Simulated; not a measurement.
# Sb chain started as a zigzag: period, moment and channels by functional

Wanted: the relaxed geometry and the open channels of the Sb chain started as a zigzag, by several methods.

Program: an electronic-structure code. Level of theory: DFT PBE, plane waves, PAW; relaxation of a chain's period, in the first sound run; inputs show where later runs differ. Results are calculated unless marked as measured.

## 1. Starting point

The cell holds 2 atoms: 2 Sb. Its edges and angles: a = 9.000 Å, b = 7.500 Å, c = 4.664 Å, α = 90.0°, β = 90.0°, γ = 90.0°. Vacuum lies along a and b. The structure's axis is c.

## 2. The relaxed wire, level PBE, cutoff 420 eV

Band widths follow the bond lengths, so the chain is relaxed first. The atoms and the third cell vector are free; the box across stays fixed as vacuum. Moments are seeded so that a magnetic state can form if it lies lower. A Fermi-Dirac smearing is set since the result may be a metal. The pressure printed is a third of the stress's trace over the whole box, vacuum included; only the stress along the axis is relaxed.

input.yaml reads:

```yaml
crystal:
  lattice:
    - [9.0, 0.0, 0.0]
    - [0.0, 7.5, 0.0]
    - [0.0, 0.0, 4.6637291855]
  atoms:
    - { symbol: Sb, position: [0.431118089, 0.5, 0.0], spin: 0.3 }
    - { symbol: Sb, position: [0.568881911, 0.5, 0.5], spin: 0.3 }
magnetization:
  spin_polarized: true
kpoints:
  mp_grid: { grid: [1, 1, 18] }
scf:
  occupations: { method: fermi_dirac, width: 0.05 }
hamiltonian:
  xc: pbe
relax:
  cell: { fix: [a, b, alpha, beta, gamma] }
  max_steps: 60
```

On the command line:

```sh
$ dft run input.yaml --threads 4 --pin off --max-ram 8192MiB --backend cpu --events-out ev --progress --plain --runs-dir out
```

Numbers of over 12 decimals in the logs are rounded to 6 here.

The log of the run:

```text
Engine: dft, aarch64-unknown-linux-gnu
Pseudopotentials: kind: paw
Pseudopotential: Sb, paw, valence charge 15, recommended cutoff 420 eV (normal), Sb.paw
Functional definition: PBE
  parameter kappa = 0.804
  parameter beta = 0.066725
  exchange = pbe_x(kappa = kappa, mu = beta*pi^2/3)
  correlation = pbe_c(beta = beta)
Crystal: 2 atoms, lattice volume = 314.802 Å³
Basis set: ecut = 420 eV, 6133 PW (Γ), exchange–correlation on 128×108×64 points (8 copies of the dense FFT grid, shifted against one another)
Bands: 20, of which v1, the nominal top of the filled ones, is band 15 counted from 1 (14 counted from 0)
Symmetry: 8 space group operations
Space group: Pmma (ITA 51), of the structure as read, at distance tolerance 6.8e-5 Å
Magnetic group: BNS 51.289 (UNI 387), of the structure as read, at distance tolerance 6.8e-5 Å
k-points: 10 of 18
Non-local potential: Sb, projectors of the file, l = 0: 2, l = 1: 2, l = 2: 2, l = 3: 2
PAW form: soft (Blöchl's): semilocal exchange-correlation on the pseudo side does not see the compensation charge
PAW one-centre angular grid: Sb, 590 points (default); XC on 64 Gauss nodes
Initial density: superposition of atomic densities (neutral atoms: chi_scale 0, normalization atom)
Starting moments: Σ|m| = 0.6 μB on 2 of 2 sites
Initial wavefunctions: pseudopotential atomic-orbital guess
Functional: x = pbe(κ = 0.804, μ = 0.219515), c = pbe(β = 0.066725)
iter 1 solved again at ethr=6.61e-4 eV; its pass at ethr=3.10e-3 eV (dr2=1.98e-1 eV) is discarded
SCF iter   1: F=—  HF=-12966.938435 eV  |F-HF|=—  |Δ(HF+E_count)|=         —  Δρ=7.76e-3 (↑7.60e-3 ↓7.76e-3)  dr2=2.03e-1  dr2_m=1.35e-1  M=0.092 μB ∫|m|=0.092 μB  β_m=0.30  ethr=6.61e-4  ⟨swp⟩=1.0  Hψ=2896  notcnv=0
preconditioner: auto → LDOS  [metal: Δε(μ)=0.085 eV  Ē_g=7.125 eV  σ=0.050 eV  W_gap=0.40  n_scr=38 (ndim 8)  ℏωp=6.2 eV  f_vac=0.646  D(μ)=2.05/eV (n_scr^D=4)]
spin=Collinear: LDOS preconditioning applied to the charge; magnetization (m = ρ↑ − ρ↓) channel mixes plain (no charge-response kernel on spin).
SCF iter   2: F=—  HF=-12966.919614 eV  |F-HF|=—  |Δ(HF+E_count)|=   1.88e-2  Δρ=5.63e-3 (↑5.28e-3 ↓5.63e-3)  dr2=1.09e-1  dr2_m=6.79e-2  M=0.071 μB ∫|m|=0.071 μB  β_m=0.30  ethr=6.61e-4  ⟨swp⟩=2.0  Hψ=463  notcnv=0
SCF iter   3: F=—  HF=-12966.893814 eV  |F-HF|=—  |Δ(HF+E_count)|=   2.58e-2  Δρ=3.74e-3 (↑3.27e-3 ↓3.74e-3)  dr2=5.43e-3  dr2_m=3.42e-2  M=0.051 μB ∫|m|=0.052 μB  β_m=0.30  ethr=3.63e-4  ⟨swp⟩=3.4  Hψ=670  notcnv=0
SCF iter   4: F=—  HF=-12966.901176 eV  |F-HF|=—  |Δ(HF+E_count)|=   7.36e-3  Δρ=2.50e-3 (↑2.41e-3 ↓2.50e-3)  dr2=1.59e-3  dr2_m=1.71e-2  M=0.043 μB ∫|m|=0.043 μB  β_m=0.30  ethr=1.81e-5  ⟨swp⟩=3.0  Hψ=821  notcnv=0
SCF iter   5: F=—  HF=-12966.903226 eV  |F-HF|=—  |Δ(HF+E_count)|=   2.05e-3  Δρ=1.78e-3 (↑1.78e-3 ↓1.67e-3)  dr2=1.19e-4  dr2_m=8.57e-3  M=0.035 μB ∫|m|=0.036 μB  β_m=0.30  ethr=5.28e-6  ⟨swp⟩=2.2  Hψ=604  notcnv=0
SCF iter   6: F=—  HF=-12966.904031 eV  |F-HF|=—  |Δ(HF+E_count)|=   8.05e-4  Δρ=1.23e-3 (↑1.22e-3 ↓1.23e-3)  dr2=1.77e-5  dr2_m=4.30e-3  M=0.030 μB ∫|m|=0.030 μB  β_m=0.30  ethr=3.96e-7  ⟨swp⟩=2.0  Hψ=744  notcnv=0
SCF iter   7: F=—  HF=-12966.904440 eV  |F-HF|=—  |Δ(HF+E_count)|=   4.09e-4  Δρ=8.73e-4 (↑8.59e-4 ↓8.73e-4)  dr2=5.00e-6  dr2_m=2.16e-3  M=0.025 μB ∫|m|=0.025 μB  β_m=0.30  ethr=5.92e-8  ⟨swp⟩=2.0  Hψ=473  notcnv=0
Mixer restart at iter 7: flushing history
spin-set hold released at iteration 7 (site moments contracting): the magnetisation degrees of freedom join the quasi-Newton model from the next iteration; the mixer history was flushed
SCF iter   8: F=—  HF=-12966.904659 eV  |F-HF|=—  |Δ(HF+E_count)|=   2.19e-4  Δρ=6.19e-4 (↑6.12e-4 ↓6.19e-4)  dr2=2.39e-6  dr2_m=1.09e-3  M=0.021 μB ∫|m|=0.021 μB  β_m=0.65  ethr=1.67e-8  ⟨swp⟩=2.5  Hψ=630  notcnv=0
SCF iter   9: F=—  HF=-12966.904945 eV  |F-HF|=—  |Δ(HF+E_count)|=   2.87e-4  Δρ=3.80e-5 (↑3.66e-5 ↓3.80e-5)  dr2=8.71e-8  dr2_m=4.00e-6  M=0.008 μB ∫|m|=0.009 μB  β_m=0.82  ethr=7.96e-9  ⟨swp⟩=3.5  Hψ=844  notcnv=0
SCF iter  10: F=—  HF=-12966.904977 eV  |F-HF|=—  |Δ(HF+E_count)|=   3.11e-5  Δρ=2.29e-5 (↑2.26e-5 ↓2.29e-5)  dr2=2.44e-8  dr2_m=1.49e-6  M=0.005 μB ∫|m|=0.006 μB  β_m=0.91  ethr=2.90e-10  ⟨swp⟩=6.0  Hψ=1541  notcnv=0
SCF iter  11: F=—  HF=-12966.904986 eV  |F-HF|=—  |Δ(HF+E_count)|=   9.11e-6  Δρ=5.42e-6 (↑4.23e-6 ↓5.42e-6)  dr2=1.51e-7  dr2_m=3.50e-8  M=0.001 μB ∫|m|=0.001 μB  β_m=0.82  ethr=8.15e-11  ⟨swp⟩=6.0  Hψ=1561  notcnv=0
SCF iter  12: F=—  HF=-12966.904986 eV  |F-HF|=—  |Δ(HF+E_count)|=   1.61e-7  Δρ=1.83e-6 (↑1.83e-6 ↓1.41e-6)  dr2=8.81e-9  dr2_m=5.92e-9  M=0.000 μB ∫|m|=0.000 μB  β_m=0.85  ethr=8.15e-11  ⟨swp⟩=2.2  Hψ=1517  notcnv=0
SCF iter  13: F=—  HF=-12966.904986 eV  |F-HF|=—  |Δ(HF+E_count)|=   3.24e-8  Δρ=4.14e-7 (↑4.14e-7 ↓3.69e-7)  dr2=7.93e-10  dr2_m=2.67e-10  M=0.000 μB ∫|m|=0.000 μB  β_m=0.78  ethr=2.94e-11  ⟨swp⟩=4.2  Hψ=1194  notcnv=0
SCF iter  14: F=-12966.904986 eV  HF=-12966.904986 eV  |F-HF|=4.73e-11  |Δ(HF+E_count)|=   1.11e-9  Δρ=7.59e-8 (↑7.59e-8 ↓7.53e-8)  dr2=3.51e-11  dr2_m=1.22e-11  M=0.000 μB ∫|m|=0.000 μB  ethr=2.64e-12  ⟨swp⟩=3.4  Hψ=971  notcnv=0
WARN: the starting moments were not kept: the SCF closed with an absolute magnetisation of 8.9e-6 μB, where they sum to 0.6 μB in size (2 sites). That is at most 0.1 of that sum. Measured as dr2_m measures the in/out step, that magnetisation stands 6.5e-12 eV from none, at or under the dr2_threshold of 1.0e-7 eV: it is no larger than a step whose dr2_m would equal this threshold. The system may hold no moment; this S [...]
SCF 1 converged in 14 iterations: F = -12966.904986 eV  dr2 = 3.51e-11
  greatest PAW one-centre occupation: 0.996 electrons in one spin orbital (limit 2), on the Sb atom at site 1 (counted from 0), in its partial waves of l = 2
relax step   1: F+E_penalty+E_count = -12966.90498585 eV  Δ(F+E_penalty+E_count) = +0.000e0 eV  max|allowed force component| = 1.535e0 eV/Å  Δτ_max = 0.0000 Å  P = +0.830 GPa  Ω = 314.802 Å³  fix = [a, b, alpha, beta, gamma]  reactions: a +0.985, b +0.201 GPa  (14 SCF iters, dr2 threshold 1.00e-7 eV, accepted)
Crystal: 2 atoms, lattice volume = 314.976 Å³
Basis set: ecut = 420 eV, 6137 PW (Γ), exchange–correlation on 128×108×64 points (8 copies of the dense FFT grid, shifted against one another)
Initial density: handed on by an earlier stage of this run
Starting moments: Σ|m| = 0.6 μB on 2 of 2 sites; this step starts from the density that it was given
Initial wavefunctions: those handed on with the density
[...]
SCF 3 converged in 8 iterations: F = -12967.589891 eV  dr2 = 2.03e-10
relax step   3: F+E_penalty+E_count = -12967.58989148 eV  Δ(F+E_penalty+E_count) = -2.257e-1 eV  max|allowed force component| = 7.176e-1 eV/Å  Δτ_max = 0.1190 Å  P = -1.039 GPa  Ω = 299.236 Å³  energy of the carried Pulay correction = +6.597e-4 eV  fix = [a, b, alpha, beta, gamma]  reactions: a -0.806, b +0.210 GPa  (8 SCF iters, dr2 threshold 2.00e-7 eV, accepted)
[...]
relax step   4: F+E_penalty+E_count = -12967.78799093 eV  Δ(F+E_penalty+E_count) = -1.981e-1 eV  max|allowed force component| = 8.496e-2 eV/Å  Δτ_max = 0.0229 Å  P = -0.340 GPa  Ω = 284.060 Å³  energy of the carried Pulay correction = +1.336e-3 eV  fix = [a, b, alpha, beta, gamma]  reactions: a -0.018, b +0.205 GPa  (8 SCF iters, dr2 threshold 2.00e-7 eV, accepted)
[...]
relax step   5: F+E_penalty+E_count = -12967.85415817 eV  Δ(F+E_penalty+E_count) = -6.617e-2 eV  max|allowed force component| = 9.803e-2 eV/Å  Δτ_max = 0.0401 Å  P = -0.043 GPa  Ω = 268.706 Å³  energy of the carried Pulay correction = +2.056e-3 eV  fix = [a, b, alpha, beta, gamma]  reactions: a -0.242, b +0.214 GPa  (7 SCF iters, dr2 threshold 2.00e-7 eV, accepted)
[...]
relax step   6: F+E_penalty+E_count = -12967.85465185 eV  Δ(F+E_penalty+E_count) = -4.937e-4 eV  max|allowed force component| = 3.000e-2 eV/Å  Δτ_max = 0.0025 Å  P = +0.009 GPa  Ω = 268.315 Å³  energy of the carried Pulay correction = +2.075e-3 eV  fix = [a, b, alpha, beta, gamma]  reactions: a -0.165, b +0.213 GPa  (6 SCF iters, dr2 threshold 2.00e-7 eV, accepted)
[...]
relax step   7: F+E_penalty+E_count = -12967.85469484 eV  Δ(F+E_penalty+E_count) = -4.299e-5 eV  max|allowed force component| = 1.104e-3 eV/Å  Δτ_max = 0.0015 Å  P = +0.027 GPa  Ω = 268.324 Å³  energy of the carried Pulay correction = +2.074e-3 eV  fix = [a, b, alpha, beta, gamma]  reactions: a -0.129, b +0.213 GPa  (5 SCF iters, dr2 threshold 5.62e-8 eV, accepted)
Basis set: ecut = 420 eV, 5267 PW (Γ), exchange–correlation on 128×108×54 points (8 copies of the dense FFT grid, shifted against one another)
Initial wavefunctions: pseudopotential atomic-orbital guess (no wavefunctions were taken with the density)
iter 1 solved again at ethr=1.01e-6 eV; its pass at ethr=3.10e-3 eV (dr2=3.04e-4 eV) is discarded
SCF iter   1: F=—  HF=-12967.853230 eV  |F-HF|=—  |Δ(HF+E_count)|=         —  Δρ=3.06e-5 (↑3.06e-5 ↓3.06e-5)  dr2=1.18e-6  dr2_m=2.85e-11  M=0.000 μB ∫|m|=0.000 μB  β_m=0.30  ethr=1.01e-6  ⟨swp⟩=3.2  Hψ=3196  notcnv=0
spin=Collinear: LDOS preconditioning applied to the charge; magnetization (m = ρ↑ − ρ↓) channel mixes plain (no charge-response kernel on spin).
SCF iter   2: F=—  HF=-12967.853236 eV  |F-HF|=—  |Δ(HF+E_count)|=   6.53e-6  Δρ=2.17e-5 (↑2.17e-5 ↓2.17e-5)  dr2=5.85e-7  dr2_m=1.43e-11  M=0.000 μB ∫|m|=0.000 μB  β_m=0.63  ethr=3.95e-9  ⟨swp⟩=2.1  Hψ=656  notcnv=0
SCF iter   3: F=—  HF=-12967.853239 eV  |F-HF|=—  |Δ(HF+E_count)|=   2.50e-6  Δρ=1.43e-6 (↑1.42e-6 ↓1.43e-6)  dr2=1.69e-8  dr2_m=6.55e-14  M=0.000 μB ∫|m|=0.000 μB  β_m=0.57  ethr=1.95e-9  ⟨swp⟩=3.0  Hψ=702  notcnv=0
SCF iter   4: F=—  HF=-12967.853239 eV  |F-HF|=—  |Δ(HF+E_count)|=  9.09e-11  Δρ=7.14e-7 (↑7.13e-7 ↓7.14e-7)  dr2=3.60e-9  dr2_m=2.77e-14  M=0.000 μB ∫|m|=0.000 μB  β_m=0.78  ethr=5.62e-11  ⟨swp⟩=3.0  Hψ=702  notcnv=0
SCF iter   5: F=—  HF=-12967.853239 eV  |F-HF|=—  |Δ(HF+E_count)|=  4.84e-10  Δρ=1.74e-7 (↑1.74e-7 ↓1.74e-7)  dr2=2.08e-10  dr2_m=5.99e-15  M=0.000 μB ∫|m|=0.000 μB  β_m=0.72  ethr=1.20e-11  ⟨swp⟩=2.0  Hψ=490  notcnv=0
SCF iter   6: F=—  HF=-12967.853239 eV  |F-HF|=—  |Δ(HF+E_count)|=  8.75e-10  Δρ=5.83e-8 (↑5.77e-8 ↓5.83e-8)  dr2=2.53e-11  dr2_m=1.75e-15  M=0.000 μB ∫|m|=0.000 μB  β_m=0.86  ethr=1.00e-12  ⟨swp⟩=2.0  Hψ=702  notcnv=0
SCF iter   7: F=-12967.853239 eV  HF=-12967.853239 eV  |F-HF|=3.64e-12  |Δ(HF+E_count)|=  2.73e-11  Δρ=1.27e-8 (↑1.26e-8 ↓1.27e-8)  dr2=2.39e-12  dr2_m=2.42e-16  M=0.000 μB ∫|m|=0.000 μB  ethr=1.00e-12  ⟨swp⟩=5.8  Hψ=1510  notcnv=0
the starting moments were not kept: the SCF closed with an absolute magnetisation of 5.3e-8 μB, where they sum to 0.6 μB in size (2 sites). That is at most 0.1 of that sum. Measured as dr2_m measures the in/out step, that magnetisation stands 1.9e-16 eV from none, at or under the dr2_threshold of 2.0e-11 eV: it is no larger than a step whose dr2_m would equal this threshold.
SCF 8 converged in 7 iterations: F = -12967.853239 eV  dr2 = 2.39e-12
relax step   8: F+E_penalty+E_count = -12967.85323887 eV  Δ(F+E_penalty+E_count) = +1.456e-3 eV  max|allowed force component| = 1.631e-3 eV/Å  Δτ_max = 0.0000 Å  P = +0.025 GPa  Ω = 268.324 Å³  fix = [a, b, alpha, beta, gamma]  reactions: a -0.130, b +0.212 GPa  stress off target by 6.07e-3 GPa on what of the cell is left free  SCF on the basis re-selected at this cell (its energy is not comparable with the rows above)  (7 SCF iters)
basis re-selected at this cell: Δ(F+E_penalty+E_count) = +1.456e-3 eV, ΔP = -0.002 GPa vs the last step (what re-selecting the basis moved, of the pressure what is left beyond the Pulay correction that the steps carried, after the strain that the cell walked since its last selection, with what the two solves' SCF thresholds leave and, on support functions, any second-order correction that the steps lacked; it is no measure of the basis error at this ecutwfc). The dense FFT grid was sized anew with the basis: this SCF ran on 64×54×27 points, the steps before it on 64×54×32, so part of this shift can come from that change (see relax.cell in the input reference). [rest of the remark cut]
SCF converged after 7 iterations
Magnetization: 0.0000 μB (15.0000 up, 15.0000 down)
Absolute magnetization: 0.0000 μB (∫|ρ↑−ρ↓|, with the PAW one-centre terms)
Spin contamination: 0.0000 ħ² per cell (⟨S²⟩ above its minimum at these occupations)
Per-site moments (μB) at R_I (Å): [(7.838920013846664e-9, 1.132545), (7.838919880999977e-9, 1.132545)]
Free energy (F): -12967.853239 eV
Harris-Foulkes:  -12967.853239 eV  (|F-HF|=3.64e-12)
Internal energy: -12967.845362 eV  (E = F + TS)
E sigma→0 (E₀):  -12967.849300 eV
Entropy (-TS):   -0.007877 eV (-3.939 meV/atom)
Fermi energy:    -1.500247 eV
--- Per-component energies (eV) ---
  E_band       = -657.146864
  E_kinetic    = 411.668555
  E_local      = -7034.766546  (includes V_loc(G=0)·N_el)
  E_nonlocal   = 724.165310
  E_hartree    = 3209.673150
  E_xc         = -274.560928
  E_vxc        = -189.123966  (∫ρ·V_xc dr)
  E_paw        = -9150.416156  (= ΣΔE_a)
  E_vpaw       = -988.436381  (= ΣTr[D̂ρ^β])
  E_aug_tail   = -0.000003  (compensation charges beyond the density's cutoff)
  E_ewald      = -853.608744
  E_smearing   = -0.007877  (= −TS)
  E_closure    = 0.000000  (closes the sum)
  Σ components = -12967.853239   (vs F -12967.853239, Δ=0.00e0)
--- Forces (eV/Å), atoms counted from 1 ---
  atom   1  Sb    -0.00163113     0.00000000     0.00000000
  atom   2  Sb     0.00163113    -0.00000000    -0.00000000
  max |Σ_I F_I| component: 4.34e-19 eV/Å
--- Stress (GPa, compression-positive) ---
       -0.129814      -0.000000       0.000000
       -0.000000       0.211843      -0.000000
        0.000000      -0.000000      -0.006074
  P = ⅓ Tr σ = 0.0253 GPa (0.253 kbar)
--- Relaxed structure (7 steps of the walk, 7 accepted, 1 SCFs on fresh bases) ---
  F+E_penalty+E_count = -12967.85323887 eV   max|allowed force component| = 1.631e-3 eV/Å   (the final SCF, on the basis selected at the relaxed cell)
  cell:  # Å, volume = 268.3241 Å³
    - [9.0, 0, 0]
    - [0, 7.5, 0]
    - [0, 0, 3.975172]
  atoms:
    - { symbol: Sb, position: [0.394772, 0.500000, 0] }
    - { symbol: Sb, position: [0.605228, 0.500000, 0.5] }
```

Elapsed: 25 s, on 4 threads of Arm Neoverse V2, shared host; peak memory 0.61 GiB; 73 s of CPU time.

The steps of the relaxation:

```tsv
step	energy less that of the first step (eV)	largest force component (eV/Å)	pressure (GPa)	volume (Å³)
1	0.0000	1.5347	0.83	314.80
2	-0.4592	0.4454	-0.62	314.98
3	-0.6849	0.7176	-1.04	299.24
4	-0.8830	0.0850	-0.34	284.06
5	-0.9492	0.0980	-0.04	268.71
6	-0.9497	0.0300	0.01	268.31
7	-0.9497	0.0011	0.03	268.32
8*	-0.9483	0.0016	0.03	268.32
```

Relaxation steps marked * repeat the geometry before them on a plane-wave basis chosen anew for their cell, so energy and pressure can jump there.

Forces are held to the 8 operations that the run works with; a distortion that breaks them can't arise in this run.

```tsv
cell as run	before	after	change
c (Å)	4.664	3.975	-14.8 %
```

The atoms that moved most (Å, along periodic axes as changes of fractional coordinates times the final cell, across vacuum about the mean position):

```tsv
atom	dx	dy	dz	length
Sb1	-0.327	0.000	0.000	0.327
Sb2	0.327	0.000	0.000	0.327
```

The relaxed structure:

```cif
data_structure
_symmetry_space_group_name_H-M 'P 1'
_symmetry_Int_Tables_number 1
_cell_length_a 9.0000
_cell_length_b 7.5000
_cell_length_c 3.9752
_cell_angle_alpha 90.000
_cell_angle_beta 90.000
_cell_angle_gamma 90.000
_cell_volume 268.32
loop_
_atom_site_label
_atom_site_type_symbol
_atom_site_fract_x
_atom_site_fract_y
_atom_site_fract_z
_atom_site_occupancy
Sb1 Sb 0.39477 0.50000 0.00000 1
Sb2 Sb 0.60523 0.50000 0.50000 1
```

Numbers from this step:

- energy at zero smearing: -12967.8493 eV
- cell length along the wire: 3.975 Å

The cell's length comes to 3.975 Å with no moment. That is -15 % against the start, more than a small adjustment.

(Continued in part 2 of 4.)

[Logs are printed without paths, hosts, clocks, repeated set-up lines and the standing remarks that a program may print on its own settings, such as how far it seeks lower states.]

[Hosts, paths, dates, database ids (printed as entryN), source tags and the programs' standing remarks are cut or masked in the printed files.]
